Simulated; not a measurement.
## Scatterers in a linear C chain

Wanted: T(E), conductance and thermopower of the chain with each of a few defects.

Calculated with an electronic-structure code; DFT LDA, plane waves, PAW; relaxation of a chain's period, in the first sound run; inputs show where later runs differ.

### 1. The starting structure

The cell holds 1 atom: 1 C. Its edges and angles: a = 7.500 Å, b = 7.500 Å, c = 1.414 Å, α = 90.0°, β = 90.0°, γ = 90.0°. Vacuum lies along a and b. The structure's axis is c.

### 2. Relaxation of atoms and period

Band widths follow the bond lengths, so the chain is relaxed first. The atoms and the third cell vector are free; the box across stays fixed as vacuum. Moments are seeded so that a magnetic state can form if it lies lower. A Fermi-Dirac smearing is set since the result may be a metal. The pressure printed is a third of the stress's trace over the whole box, vacuum included; only the stress along the axis is relaxed.

Input file input.yaml:

```yaml
crystal:
  lattice:
    - [7.5, 0.0, 0.0]
    - [0.0, 7.5, 0.0]
    - [0.0, 0.0, 1.4136]
  atoms:
    - { symbol: C, position: [0.5, 0.5, 0.0], spin: 0.3 }
magnetization:
  spin_polarized: true
kpoints:
  mp_grid: { grid: [1, 1, 57] }
scf:
  occupations: { method: fermi_dirac, width: 0.05 }
hamiltonian:
  xc: lda
relax:
  cell: { fix: [a, b, alpha, beta, gamma] }
  max_steps: 60
```

The run is started by

```
$ dft run input.yaml --threads 4 --pin off --max-ram 8192MiB --backend cpu --events-out ev --progress --plain --runs-dir out
```

Numbers of over 12 decimals in the logs are rounded to 6 here.

What it wrote:

```text
Engine: dft, aarch64-unknown-linux-gnu
Pseudopotentials: kind: paw
Pseudopotential: C, paw, valence charge 4, recommended cutoff 420 eV (normal), C.paw
Functional definition: SPW92
  exchange = slater_x
  correlation = pw_c
Crystal: 1 atoms, lattice volume = 79.515 Å³
Basis set: ecut = 420 eV, 1581 PW (Γ)
Bands: 7, of which v1, the nominal top of the filled ones, is band 2 counted from 1 (1 counted from 0)
Symmetry: 16 space group operations
Space group: P4/mmm (ITA 123), of the structure as read, at distance tolerance 4.3e-5 Å
Magnetic group: BNS 123.339 (UNI 999), of the structure as read, at distance tolerance 4.3e-5 Å
k-points: 29 of 57
Non-local potential: C, projectors of the file, l = 0: 2, l = 1: 2, l = 2: 1
PAW form: soft (Blöchl's): semilocal exchange-correlation on the pseudo side does not see the compensation charge
PAW frozen core: C, regenerated for the run's functional, and the local potential with it (the file was generated under x = pbe(κ = 0.804, μ = 0.219515), c = pbe(β = 0.066725))
PAW one-centre angular grid: C, 110 points (default); XC on 64 Gauss nodes
Initial density: superposition of atomic densities (neutral atoms: chi_scale 0, normalization atom)
Starting moments: Σ|m| = 0.3 μB on 1 of 1 site
Initial wavefunctions: pseudopotential atomic-orbital guess
Functional: x = slater, c = lda
SCF iter   1: F=—  HF=-241.467321 eV  |F-HF|=—  |Δ(HF+E_count)|=         —  Δρ=2.03e-2 (↑1.39e-2 ↓2.03e-2)  dr2=7.58e-1  dr2_m=2.92e-2  M=0.040 μB ∫|m|=0.042 μB  β_m=0.30  ethr=3.10e-3  ⟨swp⟩=6.2  Hψ=3231  notcnv=0
preconditioner: auto → none  [insulator: Δε(μ)=0.420 eV  Ē_g=16.344 eV  σ=0.050 eV  W_gap=0.54  n_scr=8 (ndim 8)  ℏωp=7.3 eV  f_vac=0.680  D(μ)=0.40/eV (n_scr^D=4)  ε∞_Penn≈1.2]
SCF iter   2: F=—  HF=-241.254797 eV  |F-HF|=—  |Δ(HF+E_count)|=   2.13e-1  Δρ=1.23e-2 (↑8.53e-3 ↓1.23e-2)  dr2=2.15e-1  dr2_m=1.55e-2  M=0.035 μB ∫|m|=0.037 μB  β_m=0.30  ethr=3.10e-3  ⟨swp⟩=2.8  Hψ=1192  notcnv=0  defer=30
SCF iter   3: F=—  HF=-241.186367 eV  |F-HF|=—  |Δ(HF+E_count)|=   6.84e-2  Δρ=4.55e-3 (↑4.55e-3 ↓3.76e-3)  dr2=8.25e-3  dr2_m=7.94e-3  M=0.034 μB ∫|m|=0.034 μB  β_m=0.30  ethr=3.10e-3  ⟨swp⟩=2.1  Hψ=728  notcnv=0  defer=30
SCF iter   4: F=—  HF=-241.189101 eV  |F-HF|=—  |Δ(HF+E_count)|=   2.73e-3  Δρ=2.62e-3 (↑2.16e-3 ↓2.62e-3)  dr2=5.01e-4  dr2_m=4.09e-3  M=0.032 μB ∫|m|=0.032 μB  β_m=0.30  ethr=2.06e-4  ⟨swp⟩=2.7  Hψ=700  notcnv=0  defer=42
SCF iter   5: F=—  HF=-241.190614 eV  |F-HF|=—  |Δ(HF+E_count)|=   1.51e-3  Δρ=1.77e-3 (↑1.77e-3 ↓1.75e-3)  dr2=6.25e-6  dr2_m=2.25e-3  M=0.028 μB ∫|m|=0.029 μB  β_m=0.30  ethr=1.25e-5  ⟨swp⟩=2.1  Hψ=482  notcnv=0  defer=42
SCF iter   6: F=—  HF=-241.191541 eV  |F-HF|=—  |Δ(HF+E_count)|=   9.28e-4  Δρ=1.34e-3 (↑1.32e-3 ↓1.34e-3)  dr2=6.27e-7  dr2_m=1.29e-3  M=0.025 μB ∫|m|=0.025 μB  β_m=0.30  ethr=1.56e-7  ⟨swp⟩=2.1  Hψ=537  notcnv=0  defer=40
SCF iter   7: F=—  HF=-241.192066 eV  |F-HF|=—  |Δ(HF+E_count)|=   5.24e-4  Δρ=1.03e-3 (↑1.03e-3 ↓1.03e-3)  dr2=6.25e-10  dr2_m=7.72e-4  M=0.021 μB ∫|m|=0.021 μB  β_m=0.30  ethr=2.50e-9  ⟨swp⟩=5.3  Hψ=1066  notcnv=0
Mixer restart at iter 7: flushing history
spin-set hold released at iteration 7 (site moments contracting): the magnetisation degrees of freedom join the quasi-Newton model from the next iteration; the mixer history was flushed
SCF iter   8: F=—  HF=-241.192381 eV  |F-HF|=—  |Δ(HF+E_count)|=   3.15e-4  Δρ=8.09e-4 (↑8.09e-4 ↓8.08e-4)  dr2=3.19e-10  dr2_m=4.77e-4  M=0.018 μB ∫|m|=0.018 μB  β_m=0.59  ethr=1.56e-11  ⟨swp⟩=5.0  Hψ=1026  notcnv=0
SCF iter   9: F=—  HF=-241.192921 eV  |F-HF|=—  |Δ(HF+E_count)|=   5.40e-4  Δρ=1.66e-4 (↑1.66e-4 ↓1.66e-4)  dr2=2.84e-12  dr2_m=2.00e-5  M=0.004 μB ∫|m|=0.004 μB  β_m=0.82  ethr=7.97e-12  ⟨swp⟩=5.8  Hψ=1144  notcnv=0
SCF iter  10: F=—  HF=-241.192948 eV  |F-HF|=—  |Δ(HF+E_count)|=   2.71e-5  Δρ=1.97e-5 (↑1.97e-5 ↓1.97e-5)  dr2=7.74e-13  dr2_m=2.83e-7  M=0.000 μB ∫|m|=0.000 μB  β_m=0.91  ethr=1.00e-12  ⟨swp⟩=4.8  Hψ=1008  notcnv=0
SCF iter  11: F=—  HF=-241.192948 eV  |F-HF|=—  |Δ(HF+E_count)|=   2.09e-7  Δρ=1.82e-6 (↑1.82e-6 ↓1.80e-6)  dr2=6.05e-13  dr2_m=2.38e-9  M=-0.000 μB ∫|m|=0.000 μB  β_m=0.96  ethr=1.00e-12  ⟨swp⟩=4.0  Hψ=915  notcnv=0
SCF iter  12: F=—  HF=-241.192948 eV  |F-HF|=—  |Δ(HF+E_count)|=   2.82e-9  Δρ=2.06e-7 (↑2.06e-7 ↓1.92e-7)  dr2=4.71e-13  dr2_m=2.88e-11  M=0.000 μB ∫|m|=0.000 μB  β_m=0.93  ethr=1.00e-12  ⟨swp⟩=2.6  Hψ=761  notcnv=0
SCF iter  13: F=-241.192948 eV  HF=-241.192948 eV  |F-HF|=1.42e-13  |Δ(HF+E_count)|=  4.05e-11  Δρ=2.31e-8 (↑1.36e-8 ↓2.31e-8)  dr2=2.71e-13  dr2_m=2.17e-13  M=0.000 μB ∫|m|=0.000 μB  ethr=1.00e-12  ⟨swp⟩=1.5  Hψ=617  notcnv=0
WARN: the starting moments were not kept: the SCF closed with an absolute magnetisation of 6.6e-7 μB, where they sum to 0.3 μB in size (1 site). That is at most 0.1 of that sum. Measured as dr2_m measures the in/out step, that magnetisation stands 3.2e-13 eV from none, at or under the dr2_threshold of 1.0e-7 eV: it is no larger than a step whose dr2_m would equal this threshold. The system may hold no moment; this SC [...]
SCF 1 converged in 13 iterations: F = -241.192948 eV  dr2 = 2.71e-13
  greatest PAW one-centre occupation: 0.621 electrons in one spin orbital (limit 2), on the C atom at site 0 (counted from 0), in its partial waves of l = 0
relax step   1: F+E_penalty+E_count = -241.19294804 eV  Δ(F+E_penalty+E_count) = +0.000e0 eV  max|allowed force component| = 0.000e0 eV/Å  Δτ_max = 0.0000 Å  P = -7.037 GPa  Ω = 79.515 Å³  fix = [a, b, alpha, beta, gamma]  reactions: a +0.015, b +0.015 GPa  (13 SCF iters, dr2 threshold 1.00e-7 eV, accepted)
Crystal: 1 atoms, lattice volume = 75.589 Å³
Basis set: ecut = 420 eV, 1501 PW (Γ)
Initial density: handed on by an earlier stage of this run
Starting moments: Σ|m| = 0.3 μB on 1 of 1 site; this step starts from the density that it was given
Initial wavefunctions: those handed on with the density
iter 1 solved again at ethr=1.86e-3 eV; its pass at ethr=3.10e-3 eV (dr2=7.43e-2 eV) is discarded
SCF iter   1: F=—  HF=-241.648951 eV  |F-HF|=—  |Δ(HF+E_count)|=         —  Δρ=5.09e-3 (↑4.64e-3 ↓5.09e-3)  dr2=7.54e-2  dr2_m=8.55e-5  M=0.005 μB ∫|m|=0.005 μB  β_m=0.30  ethr=1.86e-3  ⟨swp⟩=1.0  Hψ=4222  notcnv=0
preconditioner: auto → none  [insulator: Δε(μ)=0.641 eV  Ē_g=18.660 eV  σ=0.050 eV  W_gap=0.72  n_scr=8 (ndim 8)  ℏωp=8.5 eV  f_vac=0.716  D(μ)=0.52/eV (n_scr^D=4)  ε∞_Penn≈1.2]
[...]
iter 6 did not close the SCF: its close was put off for a magnetic moment that had not settled (scf_convergence_deferred on its scf_iter line)
SCF iter   6: F=-241.778466 eV  HF=-241.778466 eV  |F-HF|=4.49e-9  |Δ(HF+E_count)|=   3.60e-7  Δρ=4.23e-6 (↑2.99e-6 ↓4.23e-6)  dr2=2.83e-9  dr2_m=8.07e-9  M=0.000 μB ∫|m|=0.000 μB  β_m=0.95  ethr=3.81e-10  ⟨swp⟩=3.8  Hψ=915  notcnv=0
iter 7 did not close the SCF: its close was put off for a magnetic moment that had not settled (scf_convergence_deferred on its scf_iter line)
SCF iter   7: F=-241.778466 eV  HF=-241.778466 eV  |F-HF|=2.42e-11  |Δ(HF+E_count)|=   1.02e-8  Δρ=1.35e-7 (↑1.35e-7 ↓1.14e-7)  dr2=3.51e-11  dr2_m=4.59e-12  M=0.000 μB ∫|m|=0.000 μB  β_m=0.98  ethr=7.09e-11  ⟨swp⟩=1.3  Hψ=1121  notcnv=0
SCF iter   8: F=-241.778466 eV  HF=-241.778466 eV  |F-HF|=2.27e-13  |Δ(HF+E_count)|=  9.27e-12  Δρ=5.83e-9 (↑5.83e-9 ↓5.44e-9)  dr2=6.82e-14  dr2_m=1.13e-14  M=0.000 μB ∫|m|=0.000 μB  ethr=1.00e-12  ⟨swp⟩=1.0  Hψ=1099  notcnv=0
the starting moments were not kept: the SCF closed with an absolute magnetisation of 8.6e-8 μB, where they sum to 0.3 μB in size (1 site). That is at most 0.1 of that sum. Measured as dr2_m measures the in/out step, that magnetisation stands 4.1e-15 eV from none, at or under the dr2_threshold of 1.0e-7 eV: it is no larger than a step whose dr2_m would equal this threshold.
SCF 3 converged in 8 iterations: F = -241.778466 eV  dr2 = 6.82e-14
  greatest PAW one-centre occupation: 0.692 electrons in one spin orbital (limit 2), on the C atom at site 0 (counted from 0), in its partial waves of l = 0
relax step   3: F+E_penalty+E_count = -241.77846634 eV  Δ(F+E_penalty+E_count) = -1.628e-1 eV  max|allowed force component| = 0.000e0 eV/Å  Δτ_max = 0.0000 Å  P = +0.061 GPa  Ω = 71.712 Å³  energy of the carried Pulay correction = +3.046e-3 eV  fix = [a, b, alpha, beta, gamma]  reactions: a +0.034, b +0.034 GPa  (8 SCF iters, dr2 threshold 1.00e-7 eV, accepted)
[...]
relax step   4: F+E_penalty+E_count = -241.77846411 eV  Δ(F+E_penalty+E_count) = +2.230e-6 eV  max|allowed force component| = 0.000e0 eV/Å  Δτ_max = 0.0000 Å  P = +0.021 GPa  Ω = 71.743 Å³  energy of the carried Pulay correction = +3.034e-3 eV  fix = [a, b, alpha, beta, gamma]  reactions: a +0.034, b +0.034 GPa  (6 SCF iters, dr2 threshold 3.32e-8 eV, accepted)
Initial wavefunctions: pseudopotential atomic-orbital guess (no wavefunctions were taken with the density)
iter 1 solved again at ethr=1.02e-7 eV; its pass at ethr=3.10e-3 eV (dr2=4.08e-6 eV) is discarded
SCF iter   1: F=—  HF=-241.776717 eV  |F-HF|=—  |Δ(HF+E_count)|=         —  Δρ=8.22e-5 (↑8.22e-5 ↓8.22e-5)  dr2=1.90e-6  dr2_m=1.54e-13  M=-0.000 μB ∫|m|=0.000 μB  β_m=0.30  ethr=1.02e-7  ⟨swp⟩=3.2  Hψ=4445  notcnv=0
preconditioner: auto → none  [insulator: Δε(μ)=0.750 eV  Ē_g=19.350 eV  σ=0.050 eV  W_gap=0.75  n_scr=12 (ndim 8)  ℏωp=8.8 eV  f_vac=0.734  D(μ)=0.53/eV (n_scr^D=4)  ε∞_Penn≈1.2]
SCF iter   2: F=—  HF=-241.776718 eV  |F-HF|=—  |Δ(HF+E_count)|=   3.32e-7  Δρ=5.73e-5 (↑5.73e-5 ↓5.73e-5)  dr2=8.81e-7  dr2_m=6.18e-14  M=-0.000 μB ∫|m|=0.000 μB  β_m=0.62  ethr=4.74e-8  ⟨swp⟩=1.0  Hψ=406  notcnv=0
SCF iter   3: F=—  HF=-241.776719 eV  |F-HF|=—  |Δ(HF+E_count)|=   1.05e-6  Δρ=2.81e-6 (↑2.81e-6 ↓2.81e-6)  dr2=2.00e-9  dr2_m=1.32e-13  M=-0.000 μB ∫|m|=0.000 μB  β_m=0.64  ethr=2.20e-8  ⟨swp⟩=1.1  Hψ=422  notcnv=0
SCF iter   4: F=—  HF=-241.776719 eV  |F-HF|=—  |Δ(HF+E_count)|=   5.29e-9  Δρ=4.08e-7 (↑4.08e-7 ↓4.01e-7)  dr2=1.92e-10  dr2_m=2.00e-14  M=-0.000 μB ∫|m|=0.000 μB  β_m=0.82  ethr=5.00e-11  ⟨swp⟩=2.0  Hψ=513  notcnv=0
SCF iter   5: F=—  HF=-241.776719 eV  |F-HF|=—  |Δ(HF+E_count)|=  1.33e-11  Δρ=2.26e-7 (↑2.26e-7 ↓2.22e-7)  dr2=1.05e-10  dr2_m=3.77e-15  M=-0.000 μB ∫|m|=0.000 μB  β_m=0.70  ethr=4.79e-12  ⟨swp⟩=2.0  Hψ=525  notcnv=0
SCF iter   6: F=—  HF=-241.776719 eV  |F-HF|=—  |Δ(HF+E_count)|=  3.73e-11  Δρ=9.16e-8 (↑9.16e-8 ↓8.90e-8)  dr2=1.57e-11  dr2_m=1.64e-15  M=-0.000 μB ∫|m|=0.000 μB  β_m=0.85  ethr=2.61e-12  ⟨swp⟩=1.7  Hψ=504  notcnv=0
SCF iter   7: F=-241.776719 eV  HF=-241.776719 eV  |F-HF|=9.95e-13  |Δ(HF+E_count)|=  6.08e-12  Δρ=2.35e-8 (↑2.35e-8 ↓2.26e-8)  dr2=1.04e-12  dr2_m=2.08e-16  M=-0.000 μB ∫|m|=0.000 μB  ethr=1.00e-12  ⟨swp⟩=5.1  Hψ=1046  notcnv=0
the starting moments were not kept: the SCF closed with an absolute magnetisation of 9.1e-9 μB, where they sum to 0.3 μB in size (1 site). That is at most 0.1 of that sum. Measured as dr2_m measures the in/out step, that magnetisation stands 3.3e-17 eV from none, at or under the dr2_threshold of 1.0e-11 eV: it is no larger than a step whose dr2_m would equal this threshold.
SCF 5 converged in 7 iterations: F = -241.776719 eV  dr2 = 1.04e-12
relax step   5: F+E_penalty+E_count = -241.77671885 eV  Δ(F+E_penalty+E_count) = +1.745e-3 eV  max|allowed force component| = 0.000e0 eV/Å  Δτ_max = 0.0000 Å  P = -0.009 GPa  Ω = 71.743 Å³  fix = [a, b, alpha, beta, gamma]  reactions: a +0.010, b +0.010 GPa  stress off target by 4.52e-2 GPa on what of the cell is left free  SCF on the basis re-selected at this cell (its energy is not comparable with the rows above)  (7 SCF iters)
basis re-selected at this cell: Δ(F+E_penalty+E_count) = +1.745e-3 eV, ΔP = -0.030 GPa vs the last step (what re-selecting the basis moved, of the pressure what is left beyond the Pulay correction that the steps carried, after the strain that the cell walked since its last selection, with what the two solves' SCF thresholds leave and, on support functions, any second-order correction that the steps lacked; it is no measure of the basis error at this ecutwfc). The dense FFT grid was sized anew with the basis: this SCF ran on 54×54×9 points, the steps before it on 54×54×10, so part of this shift can come from that change (see relax.cell in the input reference). [rest of the remark cut]
SCF converged after 7 iterations
Magnetization: -0.0000 μB (2.0000 up, 2.0000 down)
Absolute magnetization: 0.0000 μB (∫|ρ↑−ρ↓|, with the PAW one-centre terms)
Spin contamination: 0.0000 ħ² per cell (⟨S²⟩ above its minimum at these occupations)
Per-site moments (μB) at R_I (Å): [(-1.7059642261392292e-9, 0.526112)]
Free energy (F): -241.776719 eV
Harris-Foulkes:  -241.776719 eV  (|F-HF|=9.95e-13)
Internal energy: -241.772773 eV  (E = F + TS)
E sigma→0 (E₀):  -241.774746 eV
Entropy (-TS):   -0.003946 eV (-3.946 meV/atom)
Fermi energy:    -4.138018 eV
--- Per-component energies (eV) ---
  E_band       = -48.871847
  E_kinetic    = 88.788846
  E_local      = -466.304329  (includes V_loc(G=0)·N_el)
  E_nonlocal   = 29.195934
  E_hartree    = 182.175571
  E_xc         = -46.028794
  E_vxc        = -57.108956  (∫ρ·V_xc dr)
  E_paw        = -92.013314  (= ΣΔE_a)
  E_vpaw       = -7.794508  (= ΣTr[D̂ρ^β])
  E_aug_tail   = 0.000010  (compensation charges beyond the density's cutoff)
  E_ewald      = 62.350472
  E_core_change = 0.062833  (= ΣΔE_core)
  E_smearing   = -0.003946  (= −TS)
  E_closure    = 0.000000  (closes the sum)
  Σ components = -241.776719   (vs F -241.776719, Δ=0.00e0)
--- Forces (eV/Å), atoms counted from 1 ---
  atom   1  C      0.00000000    -0.00000000     0.00000000
  max |Σ_I F_I| component: 1.58e-30 eV/Å
--- Stress (GPa, compression-positive) ---
        0.009557       0.000000       0.000000
        0.000000       0.009557       0.000000
        0.000000       0.000000      -0.045204
  P = ⅓ Tr σ = -0.0087 GPa (-0.087 kbar)
--- Relaxed structure (4 steps of the walk, 4 accepted, 1 SCFs on fresh bases) ---
  F+E_penalty+E_count = -241.77671885 eV   max|allowed force component| = 0.000e0 eV/Å   (the final SCF, on the basis selected at the relaxed cell)
  cell:  # Å, volume = 71.7425 Å³
    - [7.5, 0.0, 0.0]
    - [0.0, 7.5, 0.0]
    - [0.0, 0.0, 1.275422]
  atoms:
    - { symbol: C, position: [0.5, 0.5, 0.0] }
```

It took 3.5 s on 4 threads of Arm Neoverse V1, shared host; peak memory 0.32 GiB.

Relaxation path:

```csv
step,energy less that of the first step (eV),largest force component (eV/Å),pressure (GPa),volume (Å³)
1,0.0000,0.0000,-7.04,79.52
2,-0.4227,0.0000,-4.19,75.59
3,-0.5855,0.0000,0.06,71.71
4,-0.5855,0.0000,0.02,71.74
5*,-0.5838,0.0000,-0.01,71.74
```

Relaxation steps marked * repeat the geometry before them on a plane-wave basis chosen anew for their cell, so energy and pressure can jump there.

```csv
cell as run,before,after,change
c (Å),1.414,1.275,-9.8 %
```

Final coordinates:

```xyz
1
Lattice="7.5000 0.0000 0.0000 0.0000 7.5000 0.0000 0.0000 0.0000 1.2754" Properties=species:S:1:pos:R:3
C     3.7500    3.7500    0.0000
```

This step gave:

```yaml
energy_at_zero_smearing: -241.7747 eV
cell_length_along_the_wire: 1.275 Å
```

The cell's length comes to 1.275 Å with no moment.

### 3. The wire at its relaxed period

This step: DFT LDA, plane waves, PAW; channels and complex bands of a perfect chain.

At the relaxed period the Bloch states of the perfect chain are found at each energy: those that move forward count the open channels, and those that decay describe how a disturbance dies away inside the wire itself. An energy step of 0.035 eV is under the 0.039 eV that the program asks for its thermal average at 300 K.

Input file input.yaml:

```yaml
crystal:
  lattice:
    - [7.5, 0.0, 0.0]
    - [0.0, 7.5, 0.0]
    - [0.0, 0.0, 1.2754223392]
  atoms:
    - { symbol: C, position: [0.5, 0.5, 0.0] }
kpoints:
  mp_grid: { grid: [1, 1, 63] }
scf:
  occupations: { method: fermi_dirac, width: 0.05 }
hamiltonian:
  xc: lda
output:
  transmission:
    e_range: [-2, 2]
    de: 0.035
    kmesh: [1, 1]
    reduced_basis: true
    leads: [[0, 0]]
```

What it wrote:

```text
[...]
Crystal: 1 atoms, lattice volume = 71.743 Å³
Basis set: ecut = 420 eV, 1389 PW (Γ)
Bands: 6, of which v1, the nominal top of the filled ones, is band 2 counted from 1 (1 counted from 0)
Symmetry: 16 space group operations
[...]
k-points: 32 of 63
[...]
SCF iter   1: F=—  HF=-241.775302 eV  |F-HF|=—  |Δ(HF+E_count)|=         —  Δρ=4.65e-3  dr2=5.56e-3  ethr=1.77e-3  ⟨swp⟩=5.7  Hψ=1652  notcnv=0
[...]
SCF iter   6: F=-241.777108 eV  HF=-241.777108 eV  |F-HF|=1.12e-11  |Δ(HF+E_count)|=   1.94e-9  Δρ=9.83e-8  dr2=5.80e-12  ethr=7.04e-12  ⟨swp⟩=2.9  Hψ=775  notcnv=0
SCF 1 converged in 6 iterations: F = -241.777108 eV  dr2 = 5.80e-12
[...]
transmission: 2 of 12 steps passed
transmission: 4 of 12 steps passed
[...]
transmission: 12 of 12 steps passed
SCF converged after 6 iterations
Free energy (F): -241.777108 eV
[...]
Internal energy: -241.773538 eV  (E = F + TS)
E sigma→0 (E₀):  -241.775323 eV
Entropy (-TS):   -0.003571 eV (-3.571 meV/atom)
Fermi energy:    -3.896591 eV
[...]
--- Band table (eV; the first three rows and the last of 32) ---
[...]
--- Transmission ---
  basis      : 497 plane waves across, 2 finite elements along
  points     : 1, standing for a mesh of 1 x 1
  filling    : by the input's occupations and mesh, since the crystals that have channels conduct as metals do. If one of these is a semiconductor, that mesh has misplaced its level
  energies   : 115 from -2.000000 to 1.990000 eV about the Fermi level, 0.035000 eV apart; the leads are filled to 0.000000 eV, and channels, transmission and decay are at -0.005000 eV
  crystal 0  : C1, at the sites [0, 0], period 1.2754 Å: whole cells are its period
    offset         : up to 0.0000 Å between an atom of the period and one for which it stands
    filled         : 114.2 meV over the level at which it is neutral
    channels       : 2.000000e0 a spin
    conductance    : 2.7549e14 S/m² at 300 K; may be off by some 0.0 % by where its bands' edges are placed, 0.0 % from the distance to neutral
```

Wall time 3.7 s (4 threads); peak memory 0.37 GiB.

This step gave:

| Quantity | Value |
| --- | --- |
| energy at zero smearing | -241.7753 eV |
| channels at the energy nearest the Fermi level, one spin | 2 |
| conductance of the lead as this run defines it | 2.000 G₀ |
| band gap | 0 eV |

The open channels of the lead, one spin stays at 2 for energy from -2 to 1.99 eV.

The slowest values at each energy, most degenerate partners merged, listed up to 1.5 1/Å. Im kz of the slowest decaying states against energy, zero at the Fermi level:

```csv
energy (eV),decay 1 (Å⁻¹),decay 2 (Å⁻¹),decay 3 (Å⁻¹),decay 4 (Å⁻¹)
-2.0000,0.925,1.30,1.49,-
-1.7550,0.927,1.27,1.47,-
-1.5100,0.929,1.24,1.44,1.49
-1.2650,0.931,1.22,1.42,1.47
-0.9850,0.931,1.19,1.40,1.44
-0.7400,0.931,1.16,1.37,1.42
-0.4950,0.931,1.13,1.35,1.40
-0.2500,0.929,1.10,1.32,1.38
-0.0050,0.927,1.07,1.30,1.35
0.2400,0.925,1.04,1.28,1.33
0.4850,0.921,1.00,1.25,1.30
0.7650,0.917,0.965,1.22,1.27
1.0100,0.912,0.930,1.19,1.25
1.2550,0.893,0.907,1.17,1.22
1.5000,0.855,0.901,1.14,1.20
1.7450,0.815,0.895,1.11,1.17
```

By hand: the program gives 2.7549 × 10^14 S/m² over the cell's cross-section of 56.25 Å² = 5.625 × 10^-19 m², so one cell conducts 1.550 × 10^-4 S. Divided by G0 = 2e²/h = 7.748 × 10^-5 S this is 2.00 G0, a resistance of 6.45 kΩ.

At the computed energy nearest the Fermi level there are 2 channels a spin, and the thermal average gives 2.00 G₀.

[end of part 1 of 5]

[Logs are printed without paths, hosts, clocks, repeated set-up lines and the standing remarks that a program may print on its own settings, such as how far it seeks lower states.]

[Hosts, paths, dates, database ids (printed as entryN), source tags and the programs' standing remarks are cut or masked in the printed files.]
